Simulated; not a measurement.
# Structural relaxation of random alloy of the zinc-blende GaP-InP line, x = 0.375 (64 atoms), part 2 of 3

Aim: bring random alloy of the zinc-blende GaP-InP line, x = 0.375 (64 atoms) to a nearby minimum of the energy and see what moves.

Kohn-Sham DFT, PBE, PAW (set soft_2), plane waves.

The cell: 20 Ga, 32 P and 12 In. The host structure and its lattice constant were typed by rule, without a check against the phase diagram. Only the Γ point is sampled in the main run, in a cell whose shortest periodic width is 11 Å.

So far. Step 3 (Cell and atoms relaxed): The relaxation changed the energy by -57.8 meV/atom, and atoms moved by 0.12 Å r.m.s., 0.23 Å at most.

## (5) Single point at the relaxed geometry

One more single point at the end of the walk gives the fuller output and checks the residual forces.

Input file input.yaml:

```yaml
crystal:
  lattice:
    - [11.35986, -0.00463, 0.00217]
    - [-0.00463, 11.35978, 0.00124]
    - [0.00217, 0.00124, 11.35933]
  atoms:
    - { symbol: Ga, position: [0.99785, 0.00017, 0.99682] }
    - { symbol: P, position: [0.12625, 0.12354, 0.11054] }
    - { symbol: In, position: [0.00067, 0.24976, 0.25006] }
    - { symbol: P, position: [0.1241, 0.37791, 0.38952] }
    [... 54 atom lines left out ...]
    - { symbol: In, position: [0.50474, 0.74572, 0.75018] }
    - { symbol: P, position: [0.62583, 0.87615, 0.8896] }
    - { symbol: Ga, position: [0.75074, 0.50076, 0.74954] }
    - { symbol: P, position: [0.86566, 0.63285, 0.86655] }
    - { symbol: Ga, position: [0.75422, 0.74224, 0.49702] }
    - { symbol: P, position: [0.87732, 0.86896, 0.61727] }
kpoints:
  mp_grid: { grid: [1, 1, 1] }
hamiltonian:
  xc: pbe
scf:
  occupations: { method: fermi_dirac, width: 0.025 }
output:
  forces: true
  stress: true
  populations: true
  dos:
    method: { smearing: { sigma: 0.08 } }
    de: 0.05
    projected: { site_lists: { Ga: [Ga], In: [In], P: [P] } }
  eigenvalues: true
  write_density: true
  write_potential: true
  volumetric_format: npy
```

On the command line:

```
> dft run input.yaml --threads 4 --pin off --max-ram 8192MiB --backend cpu --events-out ev --progress --plain --runs-dir out
```

Numbers of over 12 decimals in the logs are rounded to 6 here.

What it wrote:

```text
[...]
Crystal: 64 atoms, lattice volume = 1465.870 Å³
Basis set: ecut = 420 eV, 28541 PW (Γ), exchange–correlation on 160×160×160 points (8 copies of the dense FFT grid, shifted against one another)
Bands: 352, of which v1, the nominal top of the filled ones, is band 288 counted from 1 (287 counted from 0)
Symmetry: 1 space group operations
[...]
k-points: 1
[...]
SCF iter   1: F=—  HF=-167033.747985 eV  |F-HF|=—  |Δ(HF+E_count)|=         —  Δρ=1.55e-3  dr2=2.74e-2  ethr=1.77e-3  ⟨swp⟩=8.0  Hψ=1472  notcnv=0  defer=13
[...]
SCF iter   8: F=-167033.667676 eV  HF=-167033.667676 eV  |F-HF|=7.74e-9  |Δ(HF+E_count)|=   1.71e-7  Δρ=1.66e-6  dr2=5.89e-8  ethr=1.74e-11  ⟨swp⟩=22.0  Hψ=3213  notcnv=0
SCF 1 converged in 8 iterations: F = -167033.667676 eV  dr2 = 5.89e-8
[...]
SCF converged after 8 iterations
Free energy (F): -167033.667676 eV
[...]
Internal energy: -167033.667676 eV  (E = F + TS)
E sigma→0 (E₀):  -167033.667676 eV
Entropy (-TS):   -0.000000 eV (-0.000 meV/atom)
Fermi energy:    7.148498 eV
[...]
--- Forces (eV/Å), atoms counted from 1 ---
  atom   1  Ga     0.00045056    -0.00093706     0.00083984
  atom   2  P      0.00036525    -0.00153107    -0.00047718
  atom   3  In     0.00110989     0.00099309     0.00000559
  atom   4  P     -0.00186159     0.00020960     0.00296974
  atom   5  In    -0.00140300    -0.00261913    -0.00037387
  atom   6  P     -0.00211252     0.00329013    -0.00014163
  atom   7  Ga    -0.00232037     0.00267801    -0.00044219
  atom   8  P     -0.00311895     0.00019028    -0.00001508
  atom   9  Ga    -0.00057621    -0.00143112    -0.00062183
  atom  10  P      0.00000124     0.00178547    -0.00194546
  atom  11  Ga     0.00017978     0.00106797    -0.00086224
  atom  12  P      0.00104118    -0.00065675     0.00115297
  atom  13  In     0.00333675    -0.00218080     0.00187121
  atom  14  P     -0.00110482    -0.00240797    -0.00099841
[...]
atom  63  Ga    -0.00094626     0.00414201     0.00179410
  atom  64  P     -0.00247154     0.00071995    -0.00070670
  max |Σ_I F_I| component: 7.51e-6 eV/Å
--- Stress (GPa, compression-positive) ---
       -0.000144      -0.004295       0.001136
       -0.004295       0.000209       0.004898
        0.001136       0.004898       0.002474
  P = ⅓ Tr σ = 0.0008 GPa (0.008 kbar)
--- Band table (eV) ---
[...]
--- Löwdin populations: 64 sites ---
  site symbol       q [e]
     0     Ga     12.9184
     1      P      5.1569
     2     In     12.6745
[...]
63      P      5.0936
  spilling = 0.002509 (of n_electrons = 576.000000)
```

Elapsed: 10 s, on 4 threads of Intel Xeon 6975P-C (Granite Rapids), shared host; peak memory 1.9 GiB.

The run gave:

```
free energy                                      : -167033.6677 eV
free energy per atom                             : -2609.9011 eV/atom
SCF cycles                                       : 8
pressure                                         : 0.0008463 GPa
r.m.s. force component                           : 0.00186 eV/Å
longest force                                    : 0.00604 eV/Å
Fermi energy                                     : 7.148 eV
gap (highest filled to lowest empty level) : 0.9499 eV
spilling of the projection                       : 0.002509
```

Löwdin charges by element (they lack the spilled electrons, 0.023 e an atom on average):

| element | coordination | atoms | mean charge (e) | spread | least | most |
| --- | --- | --- | --- | --- | --- | --- |
| Ga | all | 20 | 0.0816 | 0.0045 | 0.0674 | 0.0866 |
| In | all | 12 | 0.321 | 0.0072 | 0.310 | 0.331 |
| P | all | 32 | -0.126 | 0.0516 | -0.217 | -0.0367 |

Charge against the make-up of the first shell:

```csv
Ga neighbours of P,atoms,mean charge (e)
1,5,-0.216
2,9,-0.155
3,15,-0.096
4,3,-0.037
```

Density of states as counts of states in windows of 1 eV (from the Fermi level), total and the larger projections:

```csv
from (eV),to (eV),total,P p,Ga p,In p,P s,Ga s,In s
-14,-13,0.0,0.0,0.0,0.0,0.0,0.0,0.0
-13,-12,2.0,0.0,0.0,0.0,1.1,0.6,0.3
-12,-11,12.0,0.5,1.7,1.0,5.7,2.2,0.7
-11,-10,32.0,1.1,4.9,2.5,17.1,3.6,1.7
-10,-9,18.0,0.0,3.5,1.8,11.9,0.0,0.0
-9,-8,0.0,0.0,0.0,0.0,0.0,0.0,0.0
-8,-7,0.6,0.2,0.0,0.0,0.0,0.3,0.0
-7,-6,24.5,11.0,1.2,0.6,0.4,7.8,3.4
-6,-5,24.9,10.8,1.8,0.8,2.8,4.6,3.8
-5,-4,8.7,4.1,0.4,0.1,1.6,1.6,0.8
-4,-3,52.6,31.2,11.6,5.6,1.1,0.9,1.5
-3,-2,23.8,16.5,5.0,2.0,0.0,0.0,0.0
-2,-1,50.9,38.4,6.4,5.3,0.0,0.0,0.0
-1,0,6.0,5.3,0.2,0.3,0.0,0.0,0.0
0,1,8.1,0.6,1.0,0.5,2.5,2.4,0.8
1,2,25.5,5.0,5.5,3.5,2.7,3.2,2.8
2,3,35.6,8.7,6.6,4.2,5.0,4.0,3.3
3,4,24.1,8.1,5.0,4.5,0.2,1.9,1.4
```

Between -16 and -14 eV lie 320 more states.

The levels nearest the highest filled one (over half full), pooled over k-points and spins:

```csv
level less the highest filled one (eV),occupation
-0.812,2
-0.808,2
-0.793,2
-0.0256,2
-0.0186,2
0,2
0.950,0
1.30,0
1.32,0
1.35,0
1.57,0
1.68,0
```

Electrostatic potential energy in the ac plane at fractional y = 0.000, with atoms of Ga and In within 0.2 Å of it. With pseudopotentials it is smooth inside the atoms' cores, unlike the true potential.

Values in eV, 13 rows by 16 columns, each cell a mean:
```
-13   2  10  10  10  10   6  -9 -12   1   9  10  11  10   5 -11
  7   9   9   7   6   9   9   8   8   9   9   6   5   8   9   7
 11  10   2 -22 -25   0   9  11  11  10   4 -21 -28  -5   9  10
 11  10   0 -29 -31  -4   9  11  11  10   3 -25 -31  -7   9  11
  9   9   8   2   1   7   9   9   9   9   8   4   2   7   9   9
 -8   4   9  10  10  10   5 -12 -15   3   9  10  10  10   7  -5
-16  -3   9  11  11  10  -1 -32 -34  -7   9  11  11  10   4 -14
 -1   6   9  10  10  10   7  -7  -9   5   9  10  10   9   7   1
 10  10   7  -4  -7   5   9   9   9  10   7  -2  -5   5   9  10
 11  10   0 -31 -34  -8   9  11  11  10   1 -30 -34  -8   9  11
 10  10   5 -13 -17   2   9  10  10  10   5 -15 -19   1   9  10
  5   8   9   9   8   9   8   5   3   8   9   8   8   9   9   6
-14   0  10  11  11  10   5 -13 -15  -2   9  11  11  10   4 -13
```
Columns run along a (11.4 Å; values clipped at the 3rd and 97th percentile), rows up along c (11.4 Å). Atoms in or near the plane, at fractional coordinates: Ga at (0.00, 0.00), In at (0.25, 0.25), Ga at (0.00, 0.50), In at (0.25, 0.75), Ga at (0.50, 0.00), In at (0.75, 0.25), In at (0.50, 0.50), In at (0.75, 0.75).

Valence density in the ac plane at fractional y = 0.000, with atoms of Ga and In within 0.2 Å of it. It is the smooth field of the valence electrons, not physical close to the nuclei.

Ten steps, logarithmic in the rise over the least value, from '0' (0 e/Å³) to '9' (33 e/Å³), each cell a mean:
```
85200000000001267521000000000137
32100000000000112110000000000112
00000000000000000000000000000000
00000011110000000000001121100000
00000134531000000000012454210000
00000257753100000000014676410000
00000246652100000000013665310000
00000123321000000000011232100000
00000000000000000000000000000000
11000000000000111100000000000001
53100000000001344310000000000124
97210000000002577631000000000148
85200000000001466521000000000136
21100000000001233210000000000112
00000000000000000000000000000000
00000011110000000000000111100000
00000134542100000000012443210000
00000246763100000000014676310000
00000146653100000000014675310000
00000123321000000000012333100000
00000000000000000000000110000000
11000000000000111100000000000001
42100000000001245310000000000123
96210000000001389721000000000148
```
Columns run along a (11.4 Å), rows up along c (11.4 Å). Atoms in or near the plane, at fractional coordinates: Ga at (0.00, 0.00), In at (0.25, 0.25), Ga at (0.00, 0.50), In at (0.25, 0.75), Ga at (0.50, 0.00), In at (0.75, 0.25), In at (0.50, 0.50), In at (0.75, 0.75).

Mean Löwdin charges: Ga +0.08, In +0.32, P -0.13 e. Charges this small depend on the projection, at times even in sign. The charge on P changes by +0.059 e for each Ga neighbour that takes the place of another kind, on average.

A closer look about P30, whose charge lies farthest from its element's mean: 10 atoms, nearest first, numbered in the order of the input, with positions taken from that point.

```csv
atom,x,y,z,distance (Å),bonds,Löwdin charge (e)
P30,0.00,0.00,0.00,0.00,4,-0.22
Ga49,1.42,-1.36,1.34,2.38,4,0.09
In59,1.40,1.48,-1.51,2.54,4,0.33
In29,-1.48,-1.35,-1.56,2.54,4,0.31
In23,-1.49,1.56,1.36,2.55,4,0.33
P8,-0.02,-2.78,2.65,3.84,4,-0.09
P44,2.80,-2.71,-0.12,3.89,4,-0.04
P50,2.78,0.10,2.74,3.91,4,-0.04
P60,2.78,2.96,0.07,4.06,4,-0.15
P24,0.12,2.96,2.78,4.06,4,-0.16
```

The column of bonds counts only the pairs P-Ga within 2.83 Å, P-In within 2.98 Å; other neighbours, such as metal atoms beside each other in a compound, aren't counted, and periodic images can show an atom twice.

## (6) K-mesh 2×2×2

A denser mesh tests the sampling of the Brillouin zone.

input.yaml: that of step 5 with these lines changed.

```diff
@@ -8,3 +8,3 @@
 kpoints:
-  mp_grid: { grid: [1, 1, 1] }
+  mp_grid: { grid: [2, 2, 2] }
 hamiltonian:
@@ -22,4 +22 @@
   eigenvalues: true
-  write_density: true
-  write_potential: true
-  volumetric_format: npy
```

What it wrote:

```text
[...]
Crystal: 64 atoms, lattice volume = 1465.870 Å³
Basis set: ecut = 420 eV, 28541 PW (Γ), exchange–correlation on 160×160×160 points (8 copies of the dense FFT grid, shifted against one another)
Bands: 352, of which v1, the nominal top of the filled ones, is band 288 counted from 1 (287 counted from 0)
Symmetry: 1 space group operations
[...]
k-points: 8
[...]
SCF iter   1: F=—  HF=-167038.054120 eV  |F-HF|=—  |Δ(HF+E_count)|=         —  Δρ=1.38e-3  dr2=5.12e-2  ethr=1.77e-3  ⟨swp⟩=7.9  Hψ=11953  notcnv=0  defer=50
[...]
SCF iter   7: F=—  HF=-167037.988193 eV  |F-HF|=—  |Δ(HF+E_count)|=   7.22e-6  Δρ=6.09e-6  dr2=1.90e-6  ethr=1.20e-9  ⟨swp⟩=3.0  Hψ=5168  notcnv=0  defer=459
SCF iter   8: F=-167037.988194 eV  HF=-167037.988194 eV  |F-HF|=5.13e-8  |Δ(HF+E_count)|=   2.39e-7  Δρ=1.98e-6  dr2=5.13e-8  ethr=1.74e-11  ⟨swp⟩=12.2  Hψ=16209  notcnv=0
SCF 1 converged in 8 iterations: F = -167037.988194 eV  dr2 = 5.13e-8
[...]
SCF converged after 8 iterations
Free energy (F): -167037.988194 eV
[...]
Internal energy: -167037.988194 eV  (E = F + TS)
E sigma→0 (E₀):  -167037.988194 eV
Fermi energy:    7.108060 eV
[...]
Σ components = -167037.988194   (vs F -167037.988194, Δ=0.00e0)
--- Forces (eV/Å), atoms counted from 1 ---
  atom   1  Ga    -0.00754285     0.00121582     0.00342857
  atom   2  P      0.00840482     0.00258229     0.02492381
  atom   3  In     0.01378705     0.00101343    -0.00802882
  atom   4  P      0.00177508     0.01049902    -0.01888146
[...]
atom  64  P     -0.02170602     0.01667339     0.01101887
  max |Σ_I F_I| component: 5.87e-7 eV/Å
--- Stress (GPa, compression-positive) ---
       -0.206675      -0.009814       0.005329
       -0.009814      -0.206365       0.009655
        0.005329       0.009655      -0.205012
  P = ⅓ Tr σ = -0.2060 GPa (-2.060 kbar)
--- Band table (eV; the first three rows and the last of 8) ---
[...]
--- Löwdin populations: 64 sites ---
  site symbol       q [e]
     0     Ga     12.9377
     1      P      5.1355
     2     In     12.6966
[...]
63      P      5.0732
  spilling = 0.002602 (of n_electrons = 576.000000)
```

The job ended after 91 s (4 threads; peak memory 6.3 GiB).

The program notes that it cut back its work space to fit the memory limit.

Geometry and reference: those of the single point at the relaxed geometry.

Forces differ from those of the single point at the relaxed geometry by 11 meV/Å r.m.s.; the energy by -68 meV/atom, the pressure by -0.21 GPa and the gap by +0.014 eV. It took 91 s and 8 cycles; the reference's time can't be set against it, since the two runs asked for unlike analyses.

(Part 2 of 3 ends here.)

[Logs are printed without paths, hosts, clocks, repeated set-up lines and the standing remarks that a program may print on its own settings, such as how far it seeks lower states.]

[Hosts, paths, dates, database ids (printed as entryN), source tags and the programs' standing remarks are cut or masked in the printed files.]
